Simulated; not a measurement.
## PbO (model cell, started as layered BN type): phonon inputs changed

Aim: a phonon run on PbO (model cell, started as layered BN type) at the usual settings, then tests of other inputs against it.

Method: DFT PBEsol, scalar-relativistic, plane waves, PAW.

The structure was built from a prototype and need not be the compound's stable phase.

## Step 1: Starting point

It takes space group P6_3/mmc (No. 194, hexagonal). Conventional cell: a = 4.239 Å, b = 4.239 Å, c = 5.243 Å, α = 90.00°, β = 90.00°, γ = 120.00°. Nearest to Pb lie 5 O at 2.45 to 2.62 Å. Nearest to O lie 5 Pb at 2.45 to 2.62 Å. Farther neighbours and most contacts between anions are not listed.

As a file:

```cif
data_structure
_symmetry_space_group_name_H-M 'P 1'
_symmetry_Int_Tables_number 1
_cell_length_a 4.2391
_cell_length_b 4.2391
_cell_length_c 5.2433
_cell_angle_alpha 90.000
_cell_angle_beta 90.000
_cell_angle_gamma 120.000
_cell_volume 81.60
loop_
_atom_site_label
_atom_site_type_symbol
_atom_site_fract_x
_atom_site_fract_y
_atom_site_fract_z
_atom_site_occupancy
Pb1 Pb 0.33333 0.66667 0.25000 1
Pb2 Pb 0.66667 0.33333 0.75000 1
O3 O 0.66667 0.33333 0.25000 1
O4 O 0.33333 0.66667 0.75000 1
```

## Step 2: Zone-centre response

The cell comes from relaxations at this level that are not shown. The zone centre is the only wavevector solved here; it holds the modes that light can see, as far as symmetry allows. The response to a homogeneous field gives the Born charges and the dielectric tensor, and its change with displacement the Raman tensors.

Contents of input.yaml:

```yaml
crystal:
  lattice:
    - [4.2390597916, 2.965e-06, 0.0]
    - [-2.1195324636, 3.6711319852, 0.0]
    - [0.0, 0.0, 5.2433493857]
  atoms:
    - { symbol: Pb, position: [0.3333333333, 0.6666666667, 0.25] }
    - { symbol: Pb, position: [0.6666666667, 0.3333333333, 0.75] }
    - { symbol: O, position: [0.6666666667, 0.3333333333, 0.25] }
    - { symbol: O, position: [0.3333333333, 0.6666666667, 0.75] }
kpoints:
  mp_grid: { grid: [10, 10, 4] }
hamiltonian:
  xc: pbesol
scf:
  occupations: { method: fixed }
output:
  eigenvalues: true
phonons:
  method: dfpt
  dielectric: true
  rigid_motions: translations
  raman: true
```

Started as:

```bash
$ dft run input.yaml --threads 4 --pin off --max-ram 7168MiB --backend cpu --events-out ev --progress --plain --runs-dir out
```

Numbers of over 12 decimals in the logs are rounded to 6 here.

The log of the run:

```text
Engine: dft, aarch64-unknown-linux-gnu
Pseudopotentials: kind: paw
Pseudopotential: Pb, paw, valence charge 14, recommended cutoff 420 eV (normal), Pb.paw
Pseudopotential: O, paw, valence charge 6, recommended cutoff 420 eV (normal), O.paw
Functional definition: PBEsol
  exchange = pbesol_x
  correlation = pbesol_c
Crystal: 4 atoms, lattice volume = 81.598 Å³
Basis set: ecut = 420 eV, 1595 PW (Γ), exchange–correlation on 60×60×72 points (8 copies of the dense FFT grid, shifted against one another)
Bands: 24, of which v1, the nominal top of the filled ones, is band 20 counted from 1 (19 counted from 0)
Symmetry: 24 space group operations
k-points: 117 of 400 (irreducible under 2 space group operations, time reversal used)
Non-local potential: Pb, projectors of the file, l = 0: 2, l = 1: 2, l = 2: 2, l = 3: 2
Non-local potential: O, projectors of the file, l = 0: 2, l = 1: 2, l = 2: 1
PAW form: soft (Blöchl's): semilocal exchange-correlation on the pseudo side does not see the compensation charge
PAW frozen core: Pb, regenerated for the run's functional, and the local potential with it (the file was generated under x = pbe(κ = 0.804, μ = 0.219515), c = pbe(β = 0.066725))
PAW frozen core: O, regenerated for the run's functional, and the local potential with it (the file was generated under x = pbe(κ = 0.804, μ = 0.219515), c = pbe(β = 0.066725))
PAW one-centre angular grid: Pb, 590 points (default); XC on 64 Gauss nodes
PAW one-centre angular grid: O, 110 points (default); XC on 64 Gauss nodes
Initial density: superposition of atomic densities (neutral atoms: chi_scale 0, normalization atom), corrected by the library's trained network
Initial wavefunctions: pseudopotential atomic-orbital guess
Functional: x = pbesol(κ = 0.804, μ = 0.123457), c = pbesol(β = 0.046)
SCF iter   1: F=—  HF=-24630.146875 eV  |F-HF|=—  |Δ(HF+E_count)|=         —  Δρ=1.95e-2  dr2=3.09e-1  ethr=1.77e-3  ⟨swp⟩=5.0  Hψ=10594  notcnv=0  defer=220
preconditioner: auto → Resta (q_TF=auto, 2.423 Å⁻¹)  ε∞=4.1  [insulator: Δε(μ)=1.055 eV  Ē_g=14.834 eV  n_scr=22 (ndim 8)  ℏωp=26.0 eV  f_vac=0.090  ε∞_Penn≈4.1]
SCF iter   2: F=—  HF=-24630.106390 eV  |F-HF|=—  |Δ(HF+E_count)|=   4.05e-2  Δρ=1.12e-2  dr2=8.35e-2  ethr=7.73e-4  ⟨swp⟩=2.0  Hψ=4740  notcnv=0  defer=224
SCF iter   3: F=—  HF=-24630.089454 eV  |F-HF|=—  |Δ(HF+E_count)|=   1.69e-2  Δρ=1.51e-3  dr2=8.91e-4  ethr=2.09e-4  ⟨swp⟩=2.0  Hψ=3708  notcnv=0  defer=230
SCF iter   4: F=—  HF=-24630.089403 eV  |F-HF|=—  |Δ(HF+E_count)|=   5.03e-5  Δρ=3.46e-4  dr2=1.30e-4  ethr=2.23e-6  ⟨swp⟩=2.1  Hψ=5301  notcnv=0  defer=232
SCF iter   5: F=—  HF=-24630.089392 eV  |F-HF|=—  |Δ(HF+E_count)|=   1.19e-5  Δρ=7.01e-5  dr2=3.44e-6  ethr=3.25e-7  ⟨swp⟩=2.0  Hψ=3580  notcnv=0  defer=202
SCF iter   6: F=—  HF=-24630.089394 eV  |F-HF|=—  |Δ(HF+E_count)|=   2.09e-6  Δρ=1.31e-5  dr2=1.83e-7  ethr=8.61e-9  ⟨swp⟩=2.0  Hψ=3659  notcnv=0  defer=148
SCF iter   7: F=—  HF=-24630.089394 eV  |F-HF|=—  |Δ(HF+E_count)|=   1.79e-7  Δρ=4.31e-6  dr2=1.84e-8  ethr=4.58e-10  ⟨swp⟩=2.1  Hψ=3851  notcnv=0  defer=148
SCF iter   8: F=—  HF=-24630.089394 eV  |F-HF|=—  |Δ(HF+E_count)|=   8.38e-9  Δρ=1.34e-6  dr2=1.61e-9  ethr=4.61e-11  ⟨swp⟩=2.0  Hψ=4914  notcnv=0  defer=148
SCF iter   9: F=-24630.089394 eV  HF=-24630.089394 eV  |F-HF|=4.37e-11  |Δ(HF+E_count)|=  5.60e-10  Δρ=2.93e-7  dr2=8.99e-11  ethr=1.00e-12  ⟨swp⟩=7.6  Hψ=20042  notcnv=0
SCF 1 converged in 9 iterations: F = -24630.089394 eV  dr2 = 8.99e-11
  greatest PAW one-centre occupation: 0.983 electrons in one spin orbital (limit 2), on the Pb atom at site 1 (counted from 0), in its partial waves of l = 2
NSCF: frozen V_eff on 2 k-points
DFPT response loops at Γ: preconditioner auto → Resta (q_TF=auto, 2.423 Å⁻¹)  ε∞=6.9 (no band partly filled); β = 1.00, the filter's whole step (`scf.mixing.beta` (0.50) is not read by the response loops at its default; to damp them type it under 1.00, their step now; it binds the ground state too); Broyden in place of MSR1
── the response to a field inside a basis, on 12×12×8 k-points: an SCF that follows is theirs, and a resumed run solves both again ──
Bands: 21, of which v1, the nominal top of the filled ones, is band 20 counted from 1 (19 counted from 0)
k-points: 168
Initial density: handed on by an earlier stage of this run
Initial wavefunctions: pseudopotential atomic-orbital guess (no wavefunctions were taken with the density)
Eigensolver: Dense (168 Hₖ)
SCF iter   1: F=—  HF=-24630.094294 eV  |F-HF|=—  |Δ(HF+E_count)|=         —  Δρ=6.93e-4  dr2=1.75e-4  ethr=1.00e-1
preconditioner: auto → Resta (q_TF=auto, 2.423 Å⁻¹)  ε∞=4.7  [insulator: Δε(μ)=1.292 eV  Ē_g=13.523 eV  n_scr=22 (ndim 8)  ℏωp=26.0 eV  f_vac=0.091  ε∞_Penn≈4.7]
SCF iter   2: F=—  HF=-24630.094264 eV  |F-HF|=—  |Δ(HF+E_count)|=   2.97e-5  Δρ=3.84e-4  dr2=3.40e-5  ethr=4.38e-7
SCF iter   3: F=—  HF=-24630.094258 eV  |F-HF|=—  |Δ(HF+E_count)|=   6.29e-6  Δρ=1.62e-4  dr2=1.42e-5  ethr=8.49e-8
SCF iter   4: F=—  HF=-24630.094255 eV  |F-HF|=—  |Δ(HF+E_count)|=   2.60e-6  Δρ=1.74e-5  dr2=3.07e-7  ethr=3.54e-8
SCF iter   5: F=—  HF=-24630.094256 eV  |F-HF|=—  |Δ(HF+E_count)|=   4.71e-8  Δρ=3.04e-6  dr2=1.81e-8  ethr=7.68e-10
SCF iter   6: F=—  HF=-24630.094256 eV  |F-HF|=—  |Δ(HF+E_count)|=   1.39e-8  Δρ=1.13e-6  dr2=1.67e-9  ethr=4.53e-11
SCF iter   7: F=-24630.094256 eV  HF=-24630.094256 eV  |F-HF|=8.00e-11  |Δ(HF+E_count)|=   2.27e-9  Δρ=1.92e-7  dr2=3.14e-11  ethr=4.18e-12
SCF 1 converged in 7 iterations: F = -24630.094256 eV  dr2 = 3.14e-11
DFPT response loops at Γ: preconditioner auto → Resta (q_TF=auto, 2.423 Å⁻¹)  ε∞=6.8 (no band partly filled); β = 1.00, the filter's whole step (`scf.mixing.beta` (0.50) is not read by the response loops at its default; to damp them type it under 1.00, their step now; it binds the ground state too); Broyden in place of MSR1
DFPT response loops at Γ: mixed as the last ones told, above
WARN: field response: ε∞ stands inside a basis, on 12×12×8 points; the force constants stand on the 10×10×4 k-mesh, whose period is 9.53 times the interband length at k = (0.3000, 0.3000, -0.5000), direct gap 1.271 eV, under 14: take them and everything formed from them as unconverged, and compare with a denser kpoints.mp_grid
SCF converged after 9 iterations
Free energy (F): -24630.089394 eV
Harris-Foulkes:  -24630.089394 eV  (|F-HF|=4.37e-11)
Internal energy: -24630.089394 eV  (E = F + TS)
E sigma→0 (E₀):  -24630.089394 eV
Fermi energy:    8.604809 eV
--- Per-component energies (eV) ---
  E_band       = -115.831298
  E_kinetic    = 921.026406
  E_local      = -2951.782812  (includes V_loc(G=0)·N_el)
  E_nonlocal   = 801.085010
  E_hartree    = 1149.426616
  E_xc         = -584.794495
  E_vxc        = -453.340921  (∫ρ·V_xc dr)
  E_paw        = -20809.500431  (= ΣΔE_a)
  E_vpaw       = -731.677040  (= ΣTr[D̂ρ^β])
  E_aug_tail   = 0.004747  (compensation charges beyond the density's cutoff)
  E_ewald      = -3155.749244
  E_core_change = 0.194809  (= ΣΔE_core)
  E_smearing   = -0.000000  (= −TS)
  E_closure    = -0.000000  (closes the sum)
  Σ components = -24630.089394   (vs F -24630.089394, Δ=0.00e0)
--- Band table (eV; the first three rows and the last of 117) ---
  k-point 0: bands = [... 16 lower, 5.1597, 6.0098, 6.0327, 6.0327, 12.5038, 12.7613, 12.7613, 13.4563]
  k-point 1: bands = [... 16 lower, 5.3129, 5.9380, 5.9380, 6.6381, 12.0029, 12.6671, 12.6671, 13.1530]
  k-point 2: bands = [... 16 lower, 5.6542, 5.6542, 7.1234, 7.1234, 11.8540, 11.8540, 12.7256, 12.7256]
  k-point 116: bands = [... 16 lower, 5.1716, 5.9239, 7.6645, 7.8537, 10.5751, 10.9798, 12.4264, 13.2621]
--- Phonons (Γ-DFPT): 4 representative perturbations + reference, on 117 of 400 k-points (Σ response iterations 13) ---
  k mesh reduced under 2 symmetry operations, with k and −k counted as one. Each operation leaves every solved perturbation unchanged. A smaller set is not considered because the run solves the response to a homogeneous field
  ASR residual: 2.490e-4 → 0.000e0 eV/Å²; symmetrization residual: 1.266e-4 eV/Å²
  ASR residual per site (eV/Å²): 7.48e-5 7.48e-5 2.49e-4 2.49e-4
  Γ frequencies (cm⁻¹): -205.96 -127.70 0.00 0.00 0.00 57.84 57.84 102.17 217.77 217.77 247.45 247.45
  ε∞ (high-frequency dielectric tensor):
        8.320090    -0.000000     0.000000
       -0.000000     8.320090     0.000000
        0.000000     0.000000    10.752695
  softest optical mode at Γ: -205.96 cm⁻¹; the repairs (sum rule, projections) moved no ω² at Γ by more than (5.48 cm⁻¹)²
  Born effective charges Z* (e; rows j = field, columns β = displacement):
    site 0:
         2.40852   -0.00000    0.00000
        -0.00000    2.40852    0.00000
         0.00000    0.00000    3.57987
    site 1:
         2.40852   -0.00000    0.00000
        -0.00000    2.40852    0.00000
         0.00000    0.00000    3.57987
    site 2:
        -2.40852    0.00000    0.00000
         0.00000   -2.40852    0.00000
         0.00000    0.00000   -3.57987
    site 3:
        -2.40852    0.00000    0.00000
         0.00000   -2.40852    0.00000
         0.00000    0.00000   -3.57987
  Z* charge neutrality: 9.612e-3 e pre-enforcement
  solved inside a basis spanned on kpoints, on 12×12×8 k-points transformed towards the longest dipole: ε∞ is read to err by 5.2e-2, Z* by 3.8e-2 e (field_mesh: kpoints solves on kpoints); Z* is corrected for what the basis lacks
  Raman tensors (in the event stream and the table raman_tensors.tsv): an entry may err by 1.3e0 Å², one of the second-order susceptibility by 8.3e-19 pm/V (basis, points and sum rule); their sum over the sites missed zero by 1.421e-14 Å² ahead of its enforcement
  optical modes at Γ without the LO–TO term, one row a degenerate level:
      ω (cm⁻¹)  modes    IR ((D/Å)²/amu)  static Raman (Å⁴/amu)  depolarisation
       -205.96      1             0.0000                 0.0000               —
       -127.70      1            39.8141                 0.0000               —
         57.84      2             0.0000                 8.8225           0.750
        102.17      1             0.0000                 0.0000               —
        217.77      2             0.0000               935.6715           0.750
        247.45      2            36.0440                 0.0000               —
  optical modes at Γ + LO–TO along q̂ = [1.0000, 0.0000, 0.0000]:
      ω (cm⁻¹)  modes    IR ((D/Å)²/amu)  static Raman (Å⁴/amu)  depolarisation
       -205.96      1             0.0000                 0.0000               —
       -127.70      1            39.8141                 0.0000               —
         57.84      2             0.0000                 8.8225           0.750
        102.17      1             0.0000                 0.0000               —
        217.77      2             0.0000               935.6715           0.750
        247.45      1            18.0220                 0.0000               —
        343.30      1            18.0220                 0.0000               —
  optical modes at Γ + LO–TO along q̂ = [0.0000, 1.0000, 0.0000]:
      ω (cm⁻¹)  modes    IR ((D/Å)²/amu)  static Raman (Å⁴/amu)  depolarisation
       -205.96      1             0.0000                 0.0000               —
       -127.70      1            39.8141                 0.0000               —
         57.84      2             0.0000                 8.8225           0.750
        102.17      1             0.0000                 0.0000               —
        217.77      2             0.0000               935.6715           0.750
        247.45      1            18.0220                 0.0000               —
        343.30      1            18.0220                 0.0000               —
  optical modes at Γ + LO–TO along q̂ = [0.0000, 0.0000, 1.0000]:
      ω (cm⁻¹)  modes    IR ((D/Å)²/amu)  static Raman (Å⁴/amu)  depolarisation
       -205.96      1             0.0000                 0.0000               —
         57.84      2             0.0000                 8.8225           0.750
        102.17      1             0.0000                 0.0000               —
        217.77      2             0.0000               935.6715           0.750
        247.45      2            36.0440                 0.0000               —
        283.68      1            39.8141                 0.0000               —
```

Wall time 33 min (4 threads of Arm Neoverse N1, shared host); peak memory 2.6 GiB; 69 min of CPU time.

A gap read on the k-mesh alone can miss the band edges.

Numbers from this step:

```
gap on the k-mesh                                       : 1.271 eV
volume per atom                                         : 20.40 Å³
sum-rule residual before enforcement                    : 2.49e-4 eV/Å²
miss of the charge sum rule                             : 0.009612 e
estimated error of the dielectric tensor                : 0.05237
estimated error of the Born charges                     : 0.03762 e
point group                                             : 6/mmm
highest optical mode at the zone centre (no LO-TO term) : 247.4 cm⁻¹
lowest optical zone-centre mode                         : -206.0 cm⁻¹
mean high-frequency dielectric constant                 : 9.131
largest Born charge (third of the trace)                : 2.799 e
top of the zone-centre spectrum with the field          : 343.3 cm⁻¹
```

Without the LO-TO term. Patterns of degenerate modes are one choice out of their space. The modes at Γ (shares of kinetic energy by element, %) (negative means imaginary):

```csv
mode,frequency (cm⁻¹),symmetry,Pb %,O %
1,-206.0,B1g,3,97
2,-127.7,A2u,7,93
3,0.0,acoustic,93,7
4,0.0,acoustic,93,7
5,0.0,acoustic,93,7
6,57.8,E2g,90,10
7,57.8,E2g,90,10
8,102.2,B1g,97,3
9,217.8,E2g,10,90
10,217.8,E2g,10,90
11,247.4,E1u,7,93
12,247.4,E1u,7,93
```

Displacements in mode 1 (-206.0 cm⁻¹), the largest set to 1:
```
Pb1  0.00  0.00 -0.05
Pb2  0.00  0.00  0.05
O3   0.00  0.00 -1.00
O4   0.00  0.00  1.00
```

Displacements in mode 12 (247.4 cm⁻¹), the largest set to 1:
```
Pb1 -0.08  0.00  0.00
Pb2 -0.08  0.00  0.00
O3   1.00  0.00  0.00
O4   1.00  0.00  0.00
```

Before it was imposed, the acoustic sum rule was missed by 2.5e-4 eV/Å² and the charge sum rule by 0.0096 e. Small misses are needed for a sound result but don't prove that mesh and cutoff are converged. The lowest optical mode is imaginary, 206.0i cm⁻¹, so the energy falls along it.

The log warns of the k mesh: “the force constants stand on the 10×10×4 k-mesh, whose period is 9.53 times the interband length at k = (0.3000, 0.3000, -0.5000), direct gap 1.271 eV, under 14: take them and everything formed from them as unconverged”.

(Part 1 of 2 ends here.)

[Logs are printed without paths, hosts, clocks, repeated set-up lines and the standing remarks that a program may print on its own settings, such as how far it seeks lower states.]

[Hosts, paths, dates, database ids (printed as entryN), source tags and the programs' standing remarks are cut or masked in the printed files.]
